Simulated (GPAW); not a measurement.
## wurtzite (GaN)₁₋ₓ(InN)ₓ at x = 0.25: the N K absorption edge

Aim: the N K edge in wurtzite (GaN)₁₋ₓ(InN)ₓ at x = 0.25, one member of a composition series.

Program: GPAW 26.7.0. Level of theory: X-ray absorption from dipole matrix elements to empty bands, plane-wave PAW LDA. Results are calculated unless marked as measured.

## 1. Starting point

The cell holds 16 atoms: 6 Ga, 8 N and 2 In. Its edges and angles: a = 6.556 Å, b = 5.678 Å, c = 5.314 Å, α = 90.0°, β = 90.0°, γ = 90.0°. 16-atom wurtzite cell, 2 of 8 Ga sites taken by In at random, lattice constants typed for the ends and interpolated (Vegard).

Coordinates:

```cif
data_structure
_symmetry_space_group_name_H-M 'P 1'
_symmetry_Int_Tables_number 1
_cell_length_a 6.5560
_cell_length_b 5.6777
_cell_length_c 5.3145
_cell_angle_alpha 90.000
_cell_angle_beta 90.000
_cell_angle_gamma 90.000
_cell_volume 197.82
loop_
_atom_site_label
_atom_site_type_symbol
_atom_site_fract_x
_atom_site_fract_y
_atom_site_fract_z
_atom_site_occupancy
Ga1 Ga 0.99865 0.00233 0.00094 1
N2 N 0.99970 0.33296 0.12579 1
In3 In 0.00171 0.33270 0.50093 1
N4 N 0.99973 0.00139 0.62221 1
Ga5 Ga 0.25110 0.50311 0.99949 1
N6 N 0.24818 0.83574 0.12370 1
Ga7 Ga 0.24926 0.82987 0.49906 1
N8 N 0.25137 0.49945 0.62761 1
Ga9 Ga 0.50269 0.99937 0.00147 1
N10 N 0.49982 0.33598 0.12224 1
Ga11 Ga 0.49753 0.33169 0.50166 1
N12 N 0.50317 0.99960 0.62257 1
Ga13 Ga 0.75015 0.50447 0.00067 1
N14 N 0.75283 0.83112 0.12187 1
In15 In 0.75017 0.83141 0.50463 1
N16 N 0.74983 0.50163 0.62107 1
```

## 2. Relaxation

Bond lengths around the absorber set the edge shape, so the atoms are relaxed before any spectrum.

relax.py

```python
import numpy as np
from ase import Atoms
from ase.parallel import parprint, paropen
from gpaw import GPAW, PW, FermiDirac, Mixer, MixerDif, setup_paths
from ase.optimize import BFGS

atoms = Atoms('GaNInNGaNGaNGaNGaNGaNInN',
    cell=[[6.556, 0, 0],
     [0, 5.677663, 0],
     [0, 0, 5.3145]],
    scaled_positions=[[0.998653, 0.002333, 0.000943],
     [0.999697, 0.332957, 0.125791],
     [0.001706, 0.332697, 0.500933],
     [0.99973, 0.001389, 0.622212],
     [0.251104, 0.50311, 0.999493],
     [0.248175, 0.835745, 0.123703],
     [0.24926, 0.829873, 0.49906],
     [0.251368, 0.49945, 0.62761],
     [0.502686, 0.999366, 0.001472],
     [0.499817, 0.335979, 0.12224],
     [0.497534, 0.331686, 0.501657],
     [0.503172, 0.999605, 0.622575],
     [0.75015, 0.504471, 0.000673],
     [0.752826, 0.831122, 0.121873],
     [0.750172, 0.831413, 0.504629],
     [0.749826, 0.501626, 0.621067]],
    pbc=True)
atoms.calc = GPAW(legacy_gpaw=True, mode=PW(500, force_complex_dtype=True), xc='LDA', setups={},
    kpts={'size': (3, 3, 3), 'gamma': True}, occupations=FermiDirac(0.08),
    charge=0, mixer=Mixer(0.1, 5, 50), maxiter=150,
    convergence={'density': 0.0001, 'eigenstates': 1e-6}, txt='relax.txt')
steps = []
opt = BFGS(atoms, logfile='-')
opt.attach(lambda: steps.append([atoms.get_potential_energy(), float(np.linalg.norm(atoms.get_forces(), axis=1).max())]))
done = opt.run(fmax=0.05, steps=30)
out = dict(done=bool(done), steps=steps, frac=atoms.get_scaled_positions().tolist())
import json
with paropen('out.json', 'w') as f:
    json.dump(out, f)
```

Started as:

```bash
OMP_NUM_THREADS=1 mpirun -n 4 gpaw python relax.py
```

Numbers of over 12 decimals in the logs are rounded to 6 here.

The program printed:

```text
Input parameters:
  convergence: {density: 0.0001,
                eigenstates: 1e-06}
  kpts: {gamma: True,
         size: (3, 3, 3)}
  maxiter: 150
  mixer: {backend: pulay,
          beta: 0.1,
          method: separate,
          nmaxold: 5,
          weight: 50}
  mode: {ecut: 500.0,
         force_complex_dtype: True,
         name: pw}
  occupations: {fixmagmom: False,
                name: fermi-dirac,
[...]
Forces in eV/Ang:
[...]
14 In   -0.02062    0.00322    0.01134
 15 N     0.01368    0.01000   -0.00559
Step     Time          Energy          fmax
BFGS:    0 02:13:33     -102.009467        3.379777
BFGS:    1 02:13:43     -102.635406        2.220340
BFGS:    2 02:13:54     -103.178764        0.528028
BFGS:    3 02:14:02     -103.213987        0.393629
[...]
BFGS:   10 02:14:51     -103.257830        0.051702
BFGS:   11 02:14:57     -103.258282        0.042657
[key lines of the parts left out:]
Converged after 6 iterations.
Dipole moment: (-9.819198, 5.347780, -8.008007) |e|*Ang
Free energy:   -103.258282
Fermi level: 6.84074
```

It took 1.8 min on 4 MPI ranks of INTEL XEON PLATINUM 8581C at 2.30GHz (Emerald Rapids), shared host; peak memory 0.31 GiB; 7 min of CPU time.

In 11 steps the energy fell by 1249 meV (energies extrapolated to zero smearing) and the largest force to 0.043 eV/Å. Atom 12 (N; the text counts from 1, the script from 0) is among those that moved most, by 0.16 Å.

## 3. Ground state of the crystal

The ground state comes first: it tells whether the system has a gap, which decides how the excited electron is treated.

scf.py

```python
import numpy as np
from ase import Atoms
from ase.parallel import parprint, paropen
from gpaw import GPAW, PW, FermiDirac, Mixer, MixerDif, setup_paths
from gpaw.test import gen
setup_paths.insert(0, '.')
gen('N', name='nch1s', xcname='LDA', corehole=(1, 0, 0), write_xml=True)
from gpaw.mpi import world
world.barrier()

atoms = Atoms('GaNInNGaNGaNGaNGaNGaNInN',
    cell=[[6.556, 0, 0],
     [0, 5.677663, 0],
     [0, 0, 5.3145]],
    scaled_positions=[[0.0048604, 0.9959135, 0.999739],
     [0.0023072, 0.3340881, 0.0990402],
     [0.0068496, 0.332908, 0.5019253],
     [0.0146742, 0.9846891, 0.6343463],
     [0.2550297, 0.5050854, 0.0014165],
     [0.2524386, 0.8336412, 0.1300411],
     [0.2557548, 0.8342755, 0.5025995],
     [0.2661809, 0.5147329, 0.6328695],
     [0.4955849, 0.0052752, 0.0014349],
     [0.4982865, 0.3337797, 0.1301004],
     [0.4951579, 0.3343255, 0.5025804],
     [0.4845318, 0.0147972, 0.6329217],
     [0.7458253, 0.4959355, 0.9997229],
     [0.7481755, 0.8341572, 0.0991467],
     [0.7439792, 0.833003, 0.5018525],
     [0.7362555, 0.484749, 0.6343451]],
    pbc=True)
atoms.calc = calc = GPAW(legacy_gpaw=True, mode=PW(500, force_complex_dtype=True), xc='LDA', setups={1: 'nch1s'},
    kpts={'size': (3, 4, 4), 'gamma': True}, occupations=FermiDirac(0.05),
    charge=0, mixer=Mixer(0.1, 5, 50), maxiter=150,
    convergence={'density': 0.0001, 'eigenstates': 1e-6}, txt='scf.txt')
energy = atoms.get_potential_energy() + calc.get_reference_energy()
ef = calc.get_fermi_level()
out = dict(energy=energy, fermi=ef, forces=atoms.get_forces().tolist())
parprint(f'all-electron energy {energy:.4f} eV, Fermi level {ef:.4f} eV')
ev = np.array([[calc.get_eigenvalues(k, s) for k in range(len(calc.get_ibz_k_points()))] for s in range(calc.get_number_of_spins())])
out['homo'], out['lumo'], out['counts'] = ev[ev < ef].max(), ev[ev > ef].min(), sorted(set((ev < ef).sum((0, 2)).tolist()))
out['filled'] = (ev[:, 0] < ef).sum(1).tolist()
import json
with paropen('out.json', 'w') as f:
    json.dump(out, f)
```

Started as:

```bash
OMP_NUM_THREADS=1 mpirun -n 4 gpaw python scf.py
```

The program printed:

```text
Input parameters:
  convergence: {density: 0.0001,
                eigenstates: 1e-06}
  kpts: {gamma: True,
         size: (3, 4, 4)}
  maxiter: 150
  mixer: {backend: pulay,
          beta: 0.1,
          method: separate,
          nmaxold: 5,
          weight: 50}
  mode: {ecut: 500.0,
         force_complex_dtype: True,
         name: pw}
  occupations: {fixmagmom: False,
                name: fermi-dirac,
                width: 0.05}
  setups: {1: nch1s}

Initialize ...

[... PAW data sets ...]

Reference energy: -648283.913009  # eV

Spin-paired calculation

[... convergence settings ...]
Symmetries present (total): 1
  [... symmetry matrices ...]

48 k-points: 3 x 4 x 4 Monkhorst-Pack grid + [0.000000,1/8,1/8]
26 k-points in the irreducible part of the Brillouin zone
       k-points in crystal coordinates                weights
   0:     0.00000000    0.00000000    0.00000000          1/48
   1:     0.00000000    0.00000000    0.25000000          2/48
   2:     0.00000000    0.00000000    0.50000000          1/48
   3:     0.00000000    0.25000000   -0.25000000          2/48
   4:     0.00000000    0.25000000    0.00000000          2/48
   5:     0.00000000    0.25000000    0.25000000          2/48
   6:     0.00000000    0.25000000    0.50000000          2/48
   7:     0.00000000    0.50000000    0.00000000          1/48
   8:     0.00000000    0.50000000    0.25000000          2/48
   9:     0.00000000    0.50000000    0.50000000          1/48
          ...
  25:     0.33333333    0.50000000    0.50000000          2/48

Wave functions: Plane wave expansion
  Cutoff energy: 500.000 eV
  Number of coefficients (min, max): 5001, 5056
  Pulay-stress correction: 0.000000 eV/Ang^3 (de/decut=0.000000)
  Using FFTW library
  Wavefunction extrapolation:
    Improved wavefunction reuse through dual PAW basis

Occupation numbers: Fermi-Dirac:
  width: 0.0500  # eV

Eigensolver
   Davidson(niter=2)

Densities:
  Coarse grid: 35*30*28 grid
  Fine grid: 70*60*56 grid
  Total Charge: 0.000000

Density mixing:
  Method: separate
  Backend: pulay
  Linear mixing parameter: 0.1
  old densities: 5
  Width of damping distribution: 1.1
  Damping of long wavelength oscillations: 50

[... Hamiltonian set-up ...]
Number of atoms: 16
Number of atomic orbitals: 74
Number of bands in calculation: 55
Number of valence electrons: 84
Bands to converge: occupied

... initialized

Initializing position-dependent things.

Density initialized from atomic densities
Creating initial wave functions:
  55 bands from LCAO basis set

    Ga--------------.
   /|               |
  / |         Ga    |
 *  N               |
 |  |  NGa    NIn   |
 |In|     Ga        |
 |  |    N          |
 |  .---N------N----.
 |N/   Ga N        /
 |/               /
 *-------Ga------*

Atomic positions and initial magnetic moments

Positions:
   0 Ga     0.031865    5.654461    5.313113    ( 0.0000,  0.0000,  0.0000)
   1 N      0.015126    1.896840    0.526349    ( 0.0000,  0.0000,  0.0000)
   2 In     0.044906    1.890139    2.667482    ( 0.0000,  0.0000,  0.0000)
   3 N      0.096204    5.590733    3.371233    ( 0.0000,  0.0000,  0.0000)
   4 Ga     1.671975    2.867705    0.007528    ( 0.0000,  0.0000,  0.0000)
   5 N      1.654987    4.733134    0.691103    ( 0.0000,  0.0000,  0.0000)
   6 Ga     1.676728    4.736735    2.671065    ( 0.0000,  0.0000,  0.0000)
[...]
13 N      4.905039    4.736063    0.526915    ( 0.0000,  0.0000,  0.0000)
  14 In     4.877528    4.729510    2.667095    ( 0.0000,  0.0000,  0.0000)
  15 N      4.826891    2.752241    3.371227    ( 0.0000,  0.0000,  0.0000)

Unit cell:
           periodic     x           y           z      points  spacing
  1. axis:    yes    6.556000    0.000000    0.000000    35     0.1873
  2. axis:    yes    0.000000    5.677663    0.000000    30     0.1893
  3. axis:    yes    0.000000    0.000000    5.314500    28     0.1898

  Lengths:   6.556000   5.677663   5.314500
  Angles:   90.000000  90.000000  90.000000

Effective grid spacing dv^(1/3) = 0.1888

iter:   1  -116.569413
iter:   2  -109.970990   -1.05  -0.68
iter:   3  -103.606529   -0.41  -0.80
iter:   4  -103.488705   -1.42  -1.24
iter:   5  -103.314161   -2.34  -1.58
iter:   6  -103.305631   -3.32  -2.41
iter:   7  -103.305045c  -3.90  -2.66
iter:   8  -103.306152c  -3.85  -2.77
iter:   9  -103.305147c  -3.78  -2.88
iter:  10  -103.304638c  -4.90  -3.06
iter:  11  -103.304552c  -4.92  -3.38
iter:  12  -103.304518c  -5.42  -3.57
iter:  13  -103.304506c  -6.42c -3.90
iter:  14  -103.304504c  -7.25c -4.07c

Converged after 14 iterations.

Dipole moment: (-9.821265, 5.349920, -8.010664) |e|*Ang

Energy contributions relative to reference atoms: (reference = -648283.913009)

Kinetic:       +210.066285
Potential:     -179.953767
External:        +0.000000
XC:            -133.271146
Entropy (-ST):   -0.000001
Local:           -0.145875
SIC:             +0.000000
--------------------------
Free energy:   -103.304505
Extrapolated:  -103.304504

Showing only first 2 kpts
 Kpt  Band  Eigenvalues  Occupancy
  0    40      6.23822    1.99998
  0    41      6.25640    1.99998
  0    42      7.34922    0.00005
  0    43      9.85561    0.00000

  1    40      6.10035    2.00000
  1    41      6.12102    2.00000
  1    42      8.60419    0.00000
  1    43      9.93965    0.00000

Fermi level: 6.82198

Gap: 1.093 eV
Transition (v -> c):
  (s=0, k=0, n=41, [0.00, 0.00, 0.00]) -> (s=0, k=0, n=42, [0.00, 0.00, 0.00])
No difference between direct/indirect transitions

Forces in eV/Ang:
  0 Ga    0.00027   -0.00219    0.04465
  1 N    -0.01181   -0.01593    0.01151
  2 In    0.01806    0.00533   -0.00312
  3 N    -0.02130    0.00955   -0.00696
  4 Ga    0.00742   -0.00038    0.01045
  5 N    -0.02710    0.01044    0.02463
  6 Ga   -0.00673   -0.00933   -0.01940
[...]
13 N     0.01338   -0.01724   -0.00133
 14 In   -0.02022    0.00430    0.00804
 15 N     0.02233    0.01103   -0.00975
Scalar-relativistic atomic LDA calculation for N (Nitrogen, Z=7)
Core hole in 1s state (1s occupation: 2.0)
300 radial gridpoints.
|------------------------------------------------|
|------------------------------------------------|
[... the atom generator's iteration count ...]

Energy contributions:
-------------------------
Kinetic:      +53.816217
XC:            -6.142385
Potential:   -101.727472
-------------------------
Total:        -54.053639

state      eigenvalue         ekin         rmax
-----------------------------------------------
1s^2.0 :   -14.019608    21.782698        0.149
2s^2.0 :    -0.676924     2.368146        1.016
2p^3.0 :    -0.265967     1.838177        0.965
-----------------------------------------------
(units: Bohr and Hartree)

Generating PAW setup
Kinetic energy of the core from tauc = 43.592016
Cutoffs:
rc(s)=1.140
rc(p)=1.000
rc(d)=1.090
rc(vbar)=1.120
rc(comp)=1.090
rc(nct)=1.140

Kinetic energy of the core states: 43.565395
Charge: 0.0
Core electrons: 2.0
Valence electrons: 5.0
Pseudo-core charge: 0.013034
Shape function alpha=8.417
Pseudo-electron charge 5.012684
state    eigenvalue         norm
--------------------------------
2s(2) :    -0.676924     1.071713
*s    :     0.323076
2p(3) :    -0.265967     0.952074
*p    :     0.734033
*d    :     0.000000
--------------------------------

Diagonalizing with gridspacing h=0.050

state   all-electron     PAW
-------------------------------
2s:      -0.676924    -0.677975
2p:      -0.265967    -0.268121
*d:                    0.048644
*f:                    0.076426
-------------------------------
all-electron energy -648387.2175 eV, Fermi level 6.8220 eV
```

The job ended after 28 s (4 MPI ranks; peak memory 0.32 GiB).

The mesh shows a gap of 1.09 eV. The excited electron is kept all the same, so that all members of the series, with or without a gap, are treated alike.

## 4. Reference energy of the cell

The photon energy needs a difference of total energies, so the cell and mesh of the coming hole run are first run without a hole.

Changes to scf.py since step 3:

```diff
@@ -32,3 +32,3 @@
 atoms.calc = calc = GPAW(legacy_gpaw=True, mode=PW(500, force_complex_dtype=True), xc='LDA', setups={1: 'nch1s'},
-    kpts={'size': (3, 4, 4), 'gamma': True}, occupations=FermiDirac(0.05),
+    kpts={'size': (3, 3, 3), 'gamma': True}, occupations=FermiDirac(0.02),
     charge=0, mixer=Mixer(0.1, 5, 50), maxiter=150,
```

The program printed:

```text
Input parameters:
  convergence: {density: 0.0001,
                eigenstates: 1e-06}
  kpts: {gamma: True,
         size: (3, 3, 3)}
  maxiter: 150
  mixer: {backend: pulay,
          beta: 0.1,
          method: separate,
          nmaxold: 5,
          weight: 50}
  mode: {ecut: 500.0,
         force_complex_dtype: True,
         name: pw}
  occupations: {fixmagmom: False,
                name: fermi-dirac,
[...]
2s(2) :    -0.676924     1.071713
*s    :     0.323076
2p(3) :    -0.265967     0.952074
*p    :     0.734033
*d    :     0.000000
--------------------------------

Diagonalizing with gridspacing h=0.050

state   all-electron     PAW
-------------------------------
2s:      -0.676924    -0.677975
2p:      -0.265967    -0.268121
*d:                    0.048644
*f:                    0.076426
-------------------------------
all-electron energy -648387.1713 eV, Fermi level 6.8291 eV
[key lines of the parts left out:]
Converged after 14 iterations.
Dipole moment: (-9.820435, 5.347996, -8.007368) |e|*Ang
Free energy:   -103.258261
Fermi level: 6.82912
```

The job ended after 17 s (4 MPI ranks; peak memory 0.29 GiB; 69 s of CPU time).

Reference energy: -648387.171 eV with the cores included.

(Continued in part 2 of 3.)

[Banner, clock and machine lines of the logs are left out without a mark of their own.]

[Logs are printed without paths, hosts, clocks, repeated set-up lines and the standing remarks that a program may print on its own settings, such as how far it seeks lower states.]

[Hosts, paths, dates, database ids (printed as entryN), source tags and the programs' standing remarks are cut or masked in the printed files.]

[Lists of maxima count a maximum above −3 eV only where it reaches 4 % of the highest in the window and stands out from its surroundings by 2 % of it (1.5 % where it reaches 55 %); shoulders and weaker maxima are passed over, and of the rest the first, up to two pre-edge ones and the few strongest are named.]
